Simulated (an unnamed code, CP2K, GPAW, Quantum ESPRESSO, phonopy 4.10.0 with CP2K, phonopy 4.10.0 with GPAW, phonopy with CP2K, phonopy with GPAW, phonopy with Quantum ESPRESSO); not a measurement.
# TlSi (Pm-3m): modes at Γ in several programs, part 2 of 2

Aim: the zone-centre modes of TlSi (Pm-3m) from the forces on displaced atoms, in more than one program.

Quantum ESPRESSO 7.5; DFT LDA, scalar-relativistic, plane waves, JTH PAW pseudopotentials (first level; the others are named where they enter).

So far, highest optical zone-centre mode (no LO-TO term) (cm⁻¹): step 5 (force constants by phonopy, Quantum ESPRESSO LDA (own cell)) 136.

The structure was built from a prototype and need not be the compound's stable phase.

**7. From forces to phonons, GPAW LDA**

Level of this step: DFT LDA, scalar-relativistic, plane waves, GPAW PAW setups (phonopy 4.10.0 with GPAW).

phonons.py

```python
import numpy as np
import phonopy

ph = phonopy.load('phonopy_disp.yaml', produce_fc=False, is_nac=False)
f = np.load('forces.npy')
ph.forces = f - f.mean(axis=1, keepdims=True)
ph.produce_force_constants()
ph.symmetrize_force_constants()
ph.run_qpoints([[0, 0, 0]])
print('THz', np.round(ph.qpoints.frequencies[0], 3))
ph.set_irreps([0, 0, 0], degeneracy_tolerance=0.05)
ph.show_irreps()
```

Started as:

```console
$ python phonons.py
```

The log of the run:

```text
THz [-0.    -0.    -0.     4.019  4.019  4.019]

-------------------------------
  Irreducible representations
-------------------------------
q-point: [0. 0. 0.]
Point group: m-3m
Point group at q-point: m-3m

Original rotation matrices:

     1         2         3         4         5         6
 --------  --------  --------  --------  --------  --------
  1  0  0  -1  0  0   0 -1  0   0  1  0  -1  0  0   1  0  0
  0  1  0   0 -1  0   1  0  0  -1  0  0   0 -1  0   0  1  0
  0  0  1   0  0 -1   0  0  1   0  0 -1   0  0  1   0  0 -1

     7         8         9        10        11        12
 --------  --------  --------  --------  --------  --------
  0  1  0   0 -1  0   1  0  0  -1  0  0   0 -1  0   0  1  0
 -1  0  0   1  0  0   0 -1  0   0  1  0  -1  0  0   1  0  0
  0  0  1   0  0 -1   0  0 -1   0  0  1   0  0 -1   0  0  1

    13        14        15        16        17        18
 --------  --------  --------  --------  --------  --------
 -1  0  0   1  0  0   0  1  0   0 -1  0   0  0  1   0  0 -1
  0  1  0   0 -1  0   1  0  0  -1  0  0   1  0  0  -1  0  0
  0  0 -1   0  0  1   0  0 -1   0  0  1   0  1  0   0 -1  0

    19        20        21        22        23        24
 --------  --------  --------  --------  --------  --------
  0  0  1   0  0 -1   0  0  1   0  0 -1   0  0  1   0  0 -1
  0 -1  0   0  1  0  -1  0  0   1  0  0   0  1  0   0 -1  0
  1  0  0  -1  0  0   0 -1  0   0  1  0  -1  0  0   1  0  0

    25        26        27        28        29        30
 --------  --------  --------  --------  --------  --------
  0  0 -1   0  0  1   0  0 -1   0  0  1   0  0 -1   0  0  1
  1  0  0  -1  0  0   0 -1  0   0  1  0  -1  0  0   1  0  0
  0 -1  0   0  1  0  -1  0  0   1  0  0   0  1  0   0 -1  0

    31        32        33        34        35        36
 --------  --------  --------  --------  --------  --------
  0  0 -1   0  0  1   0  1  0   0 -1  0   1  0  0  -1  0  0
[...]
37        38        39        40        41        42
 --------  --------  --------  --------  --------  --------
[...]
43        44        45        46        47        48
 --------  --------  --------  --------  --------  --------
[...]
Transformation matrix:

 1.000  0.000  0.000
 0.000  1.000  0.000
 0.000  0.000  1.000

Rotation matrices after transformation matrix:

     E         i        C4        S4       C4^2       sgh
 --------  --------  --------  --------  --------  --------
[...]
C4        S4       C4^2       sgh       C2        sgd
 --------  --------  --------  --------  --------  --------
[...]
C4^2       sgh       C2        sgd       C3        S6
 --------  --------  --------  --------  --------  --------
[...]
C2        sgd       C3        S6        C4        S4
 --------  --------  --------  --------  --------  --------
[...]
C3        S6        C2        sgd       C3        S6
 --------  --------  --------  --------  --------  --------
[...]
C4        S4        C3        S6        C4        S4
 --------  --------  --------  --------  --------  --------
[...]
0  1  0   0 -1  0   0  0  1   0  0 -1   0  0  1   0  0 -1
  1  0  0  -1  0  0   1  0  0  -1  0  0   0 -1  0   0  1  0

    C3        S6        C2        sgd       C3        S6
 --------  --------  --------  --------  --------  --------
  0 -1  0   0  1  0  -1  0  0   1  0  0   0 -1  0   0  1  0
  0  0  1   0  0 -1   0  0  1   0  0 -1   0  0 -1   0  0  1
 -1  0  0   1  0  0   0  1  0   0 -1  0   1  0  0  -1  0  0

    C2        sgd       C3        S6        C4        S4
 --------  --------  --------  --------  --------  --------
 -1  0  0   1  0  0   0  1  0   0 -1  0   1  0  0  -1  0  0
  0  0 -1   0  0  1   0  0 -1   0  0  1   0  0 -1   0  0  1
  0 -1  0   0  1  0  -1  0  0   1  0  0   0  1  0   0 -1  0

Character table:

  1 (  -0.000): T1u
    ( 3,   0.0) ( 3, 180.0) ( 1,   0.0) ( 1, 180.0) ( 1, 180.0) ( 1,   0.0)
    ( 1,   0.0) ( 1, 180.0) ( 1, 180.0) ( 1,   0.0) ( 1, 180.0) ( 1,   0.0)
    ( 1, 180.0) ( 1,   0.0) ( 1, 180.0) ( 1,   0.0) ( 0,   0.0) ( 0,   0.0)
    ( 1, 180.0) ( 1,   0.0) ( 0,   0.0) ( 0,   0.0) ( 1,   0.0) ( 1, 180.0)
    ( 0,   0.0) ( 0,   0.0) ( 1, 180.0) ( 1,   0.0) ( 0,   0.0) ( 0,   0.0)
    ( 1,   0.0) ( 1, 180.0) ( 0,   0.0) ( 0,   0.0) ( 1,   0.0) ( 1, 180.0)
    ( 0,   0.0) ( 0,   0.0) ( 1, 180.0) ( 1,   0.0) ( 0,   0.0) ( 0,   0.0)
    ( 1, 180.0) ( 1,   0.0) ( 0,   0.0) ( 0,   0.0) ( 1,   0.0) ( 1, 180.0)

  4 (   4.019): T1u
    ( 3,   0.0) ( 3, 180.0) ( 1,   0.0) ( 1, 180.0) ( 1, 180.0) ( 1,   0.0)
    ( 1,   0.0) ( 1, 180.0) ( 1, 180.0) ( 1,   0.0) ( 1, 180.0) ( 1,   0.0)
    ( 1, 180.0) ( 1,   0.0) ( 1, 180.0) ( 1,   0.0) ( 0,   0.0) ( 0,   0.0)
    ( 1, 180.0) ( 1,   0.0) ( 0,   0.0) ( 0,   0.0) ( 1,   0.0) ( 1, 180.0)
    ( 0,   0.0) ( 0,   0.0) ( 1, 180.0) ( 1,   0.0) ( 0,   0.0) ( 0,   0.0)
    ( 1,   0.0) ( 1, 180.0) ( 0,   0.0) ( 0,   0.0) ( 1,   0.0) ( 1, 180.0)
    ( 0,   0.0) ( 0,   0.0) ( 1, 180.0) ( 1,   0.0) ( 0,   0.0) ( 0,   0.0)
    ( 1, 180.0) ( 1,   0.0) ( 0,   0.0) ( 0,   0.0) ( 1,   0.0) ( 1, 180.0)
```

Worked out from the results:

```
highest optical zone-centre mode (no LO-TO term) : 134.1 cm⁻¹
lowest optical zone-centre mode                  : 134.1 cm⁻¹
```

No LO-TO term; unit eigenvectors of the mass-weighted matrix. Modes at Γ, with each element's share of the kinetic energy:

```
mode  frequency (cm⁻¹)  symmetry  Si %  Tl %
   1               0.0       T1u    12    88
   2               0.0       T1u    12    88
   3               0.0       T1u    12    88
   4             134.1       T1u    88    12
   5             134.1       T1u    88    12
   6             134.1       T1u    88    12
```

The highest optical mode goes from 136.1 cm⁻¹ in the first level to 134.1 cm⁻¹ in the same cell.

**8. The two compared: Quantum ESPRESSO LDA JTH PAW 40 (own cell) and GPAW LDA 500**

Modes are matched by rank at each shared wavevector, so modes of unlike symmetry can be paired where their order differs.

Numbers from this step:

- root-mean-square difference: 2.06 cm⁻¹
- largest difference: 2.06 cm⁻¹

Mode numbers are those of the first run; the acoustic modes at Γ are left out. Frequencies side by side, by row:

```
q (reciprocal lattice)  mode  Quantum ESPRESSO LDA JTH PAW 40 (own cell) (cm⁻¹)  GPAW LDA 500 (cm⁻¹)
                 0 0 0     4                                              136.1                134.1
                 0 0 0     5                                              136.1                134.1
                 0 0 0     6                                              136.1                134.1
```

The largest difference on the solved modes is 2.1 cm⁻¹, 1.5 % of the first level's highest frequency.

**9. Displaced cells, CP2K LDA DZVP-MOLOPT-SR-GTH**

Gaussian orbitals (DZVP-MOLOPT-SR-GTH) carry the states and a plane-wave grid the density; both limit the forces.

This step: DFT LDA, Gaussian and plane waves, DZVP-MOLOPT-SR-GTH basis, GTH pseudopotentials (CP2K 2026.2).

forces.py

```python
import os
import numpy as np
from ase.io import read, write
from ase.units import Rydberg
from ase.calculators.cp2k import CP2K
from glob import glob

INP = '''&FORCE_EVAL
 &DFT
  &XC
   &XC_FUNCTIONAL PADE
   &END
  &END
  &MGRID
   REL_CUTOFF 60
  &END
  &QS
   EPS_DEFAULT 1E-12
  &END
  &KPOINTS
   SCHEME MONKHORST-PACK 12 12 12
   GAMMA_CENTERED T
  &END
  &SCF
   EPS_SCF 2E-8
   SCF_GUESS ATOMIC
   ADDED_MOS 8
   &DIAGONALIZATION
   &END
   &MIXING
    METHOD BROYDEN_MIXING
    ALPHA 0.2
    NBUFFER 10
   &END
   &SMEAR
    METHOD FERMI_DIRAC
    ELECTRONIC_TEMPERATURE 1160
   &END
  &END
 &END
&END'''

def calculator(label):
    return CP2K(command='mpirun -n 2 cp2k.psmp -s', label=label, xc=None, basis_set='DZVP-MOLOPT-SR-GTH', basis_set_file='BASIS_MOLOPT',
                potential_file='GTH_POTENTIALS', pseudo_potential='GTH-PADE', cutoff=800 * Rydberg, max_scf=200,
                stress_tensor=False, print_level='MEDIUM', inp=INP)

forces = []
for name in sorted(glob('POSCAR-*')):
    atoms = read(name, format='vasp')
    atoms.calc = calculator(name.replace('POSCAR', 'disp'))
    forces.append(atoms.get_forces())
    print(name, 'energy', round(atoms.get_potential_energy(), 6), 'eV  largest force', round(float(abs(forces[-1]).max()), 5), 'eV/A', flush=True)
    atoms.calc.close()
np.save('forces.npy', np.array(forces))
```

POSCAR

```
Si Tl
 1.0000000000000000
     3.4968370999999996    0.0000000000000000    0.0000000000000000
     0.0000000000000000    3.4968370999999996    0.0000000000000000
     0.0000000000000000    0.0000000000000000    3.4968370999999996
 Si  Tl 
   1   1
Direct
  0.0000000000000000  0.0000000000000000  0.0000000000000000
  0.5000000000000000  0.5000000000000000  0.5000000000000000
```

displace.py

```python
import phonopy
from phonopy.interface.calculator import read_crystal_structure, write_supercells_with_displacements

cell, info = read_crystal_structure('POSCAR', interface_mode='vasp')
ph = phonopy.Phonopy(cell, supercell_matrix=[1, 1, 1], primitive_matrix='P')
ph.generate_displacements(distance=0.02)
write_supercells_with_displacements('vasp', ph.supercell, ph.supercells_with_displacements)
ph.save('phonopy_disp.yaml')
print(len(ph.supercells_with_displacements), 'displaced supercells of', len(ph.supercell), 'atoms')
```

Started as:

```console
$ python displace.py
$ python forces.py
```

The log of the run:

```text
POSCAR-001 energy -1467.071701 eV  largest force 0.03527 eV/A
POSCAR-002 energy -1467.071701 eV  largest force 0.03527 eV/A
```

The largest force component is 0.035 eV/Å.

**10. From forces to phonons, CP2K LDA DZVP-MOLOPT-SR-GTH**

phonons.py is that of step 7.

Started as:

```console
$ python phonons.py
```

The log of the run:

```text
THz [-0.    -0.     0.     4.178  4.178  4.178]

-------------------------------
  Irreducible representations
-------------------------------
q-point: [0. 0. 0.]
Point group: m-3m
Point group at q-point: m-3m

Original rotation matrices:

     1         2         3         4         5         6
 --------  --------  --------  --------  --------  --------
  1  0  0  -1  0  0   0 -1  0   0  1  0  -1  0  0   1  0  0
  0  1  0   0 -1  0   1  0  0  -1  0  0   0 -1  0   0  1  0
  0  0  1   0  0 -1   0  0  1   0  0 -1   0  0  1   0  0 -1

     7         8         9        10        11        12
 --------  --------  --------  --------  --------  --------
[...]
13        14        15        16        17        18
 --------  --------  --------  --------  --------  --------
[...]
37        38        39        40        41        42
[...]
43        44        45        46        47        48
[...]
Transformation matrix:

 1.000  0.000  0.000
 0.000  1.000  0.000
 0.000  0.000  1.000

[...]
C4        S4       C4^2       sgh       C2        sgd
[...]
C4^2       sgh       C2        sgd       C3        S6
[...]
C2        sgd       C3        S6        C4        S4
[...]
C3        S6        C2        sgd       C3        S6
[...]
C4        S4        C3        S6        C4        S4
[...]
C3        S6        C2        sgd       C3        S6
 --------  --------  --------  --------  --------  --------
[...]
C2        sgd       C3        S6        C4        S4
 --------  --------  --------  --------  --------  --------
[...]
0  0 -1   0  0  1   0  0 -1   0  0  1   0  0 -1   0  0  1
  0 -1  0   0  1  0  -1  0  0   1  0  0   0  1  0   0 -1  0

Character table:

  1 (  -0.000): T1u
    ( 3,   0.0) ( 3, 180.0) ( 1,   0.0) ( 1, 180.0) ( 1, 180.0) ( 1,   0.0)
    ( 1,   0.0) ( 1, 180.0) ( 1, 180.0) ( 1,   0.0) ( 1, 180.0) ( 1,   0.0)
    ( 1, 180.0) ( 1,   0.0) ( 1, 180.0) ( 1,   0.0) ( 0,   0.0) ( 0,   0.0)
[...]
4 (   4.178): T1u
[...]
( 0,   0.0) ( 0,   0.0) ( 1, 180.0) ( 1,   0.0) ( 0,   0.0) ( 0,   0.0)
    ( 1, 180.0) ( 1,   0.0) ( 0,   0.0) ( 0,   0.0) ( 1,   0.0) ( 1, 180.0)
```

Numbers from this step:

```yaml
highest_optical_zone_centre_mode_no_lo_to_term: 139.4 cm⁻¹
lowest_optical_zone_centre_mode: 139.4 cm⁻¹
```

No LO-TO term; unit eigenvectors of the mass-weighted matrix. Modes at Γ, with each element's share of the kinetic energy:

```
mode  frequency (cm⁻¹)  symmetry  Si %  Tl %
   1               0.0       T1u    12    88
   2               0.0       T1u    12    88
   3               0.0       T1u    12    88
   4             139.4       T1u    88    12
   5             139.4       T1u    88    12
   6             139.4       T1u    88    12
```

The highest optical mode goes from 136 cm⁻¹ in the first level to 139 cm⁻¹ in the same cell.

**11. The two compared: Quantum ESPRESSO LDA JTH PAW 40 (own cell) and CP2K LDA DZVP-MOLOPT-SR-GTH 800**

Worked out from the results:

```
root-mean-square difference : 3.23 cm⁻¹
largest difference          : 3.23 cm⁻¹
```

Optical modes, paired by symmetry label. Frequencies side by side, by row:

```
q (reciprocal lattice)  mode  Quantum ESPRESSO LDA JTH PAW 40 (own cell) (cm⁻¹)  CP2K LDA DZVP-MOLOPT-SR-GTH 800 (cm⁻¹)
                 0 0 0     4                                              136.1                                   139.4
                 0 0 0     5                                              136.1                                   139.4
                 0 0 0     6                                              136.1                                   139.4
```

The largest difference on the solved modes is 3.2 cm⁻¹, 2.4 % of the first level's highest frequency, on a mode that goes from 136 to 139 cm⁻¹.

**12. The ladder**

Results are set side by side.

Optical modes at the zone centre, no LO-TO term. Levels:

```
                                     level  volume (Å³/atom)  highest (cm⁻¹)  median (cm⁻¹)  lowest optical (cm⁻¹)  imaginary modes
Quantum ESPRESSO LDA JTH PAW 40 (own cell)             21.38           136.1          136.1                  136.1                0
                              GPAW LDA 500             21.38           134.1          134.1                  134.1                0
           CP2K LDA DZVP-MOLOPT-SR-GTH 800             21.38           139.4          139.4                  139.4                0
```

The highest mode spans 134.1 to 139.4 cm⁻¹ over the rows.

**13. What came out**

```json
{
  "space group after relaxation": "Pm-3m",
  "highest and lowest optical mode, Quantum ESPRESSO LDA JTH PAW 40 (own cell)": "136 and 136 cm⁻¹",
  "highest and lowest optical mode, GPAW LDA 500": "134 and 134 cm⁻¹",
  "highest and lowest optical mode, CP2K LDA DZVP-MOLOPT-SR-GTH 800": "139 and 139 cm⁻¹",
  "highest optical zone-centre mode (no LO-TO term) (first level)": "136.1 cm⁻¹"
}
```

What this shows: With Quantum ESPRESSO LDA the optical modes of TlSi at the zone centre lie at 136 cm⁻¹, so it is stable at Γ. In the first level's cell, GPAW LDA 500 misses Quantum ESPRESSO LDA JTH PAW 40 by 1.5 %, and CP2K LDA DZVP-MOLOPT-SR-GTH 800, the farthest, misses it by 2.4 % of its highest frequency (root mean square). GPAW LDA 500 and CP2K LDA DZVP-MOLOPT-SR-GTH 800 stand 3.9 % apart by the same measure. Where modes are paired by rank, a crossing of modes can hide larger changes than these shares show. No row of the table has an imaginary mode at the zone centre; other wavevectors were not solved. These are harmonic frequencies at zero temperature: anharmonic shifts and linewidths and thermal expansion are left out. Spin-orbit coupling is left out, which can matter for the heavy elements here. In a metal the frequencies hang on the k mesh and the smearing, most of all near Kohn anomalies. The runs are without spin polarisation, although the cell has an odd electron count or an open d or f shell, so a magnetic state was not tested. The unnamed code's run uses PAW files made for PBE under another functional. The structure is a hypothetical one, built on a prototype. The electrons are smeared by 0.0999611 and 0.1 eV in the forces, which acts like an electron temperature; in a metal or semimetal, modes can move by several per cent with it and with the k mesh.

[Host names and launcher messages were left out of these logs when they were recorded.]

[Logs are printed without paths, hosts, clocks, repeated set-up lines and the standing remarks that a program may print on its own settings, such as how far it seeks lower states.]

[Hosts, paths, dates, database ids (printed as entryN), source tags and the programs' standing remarks are cut or masked in the printed files.]
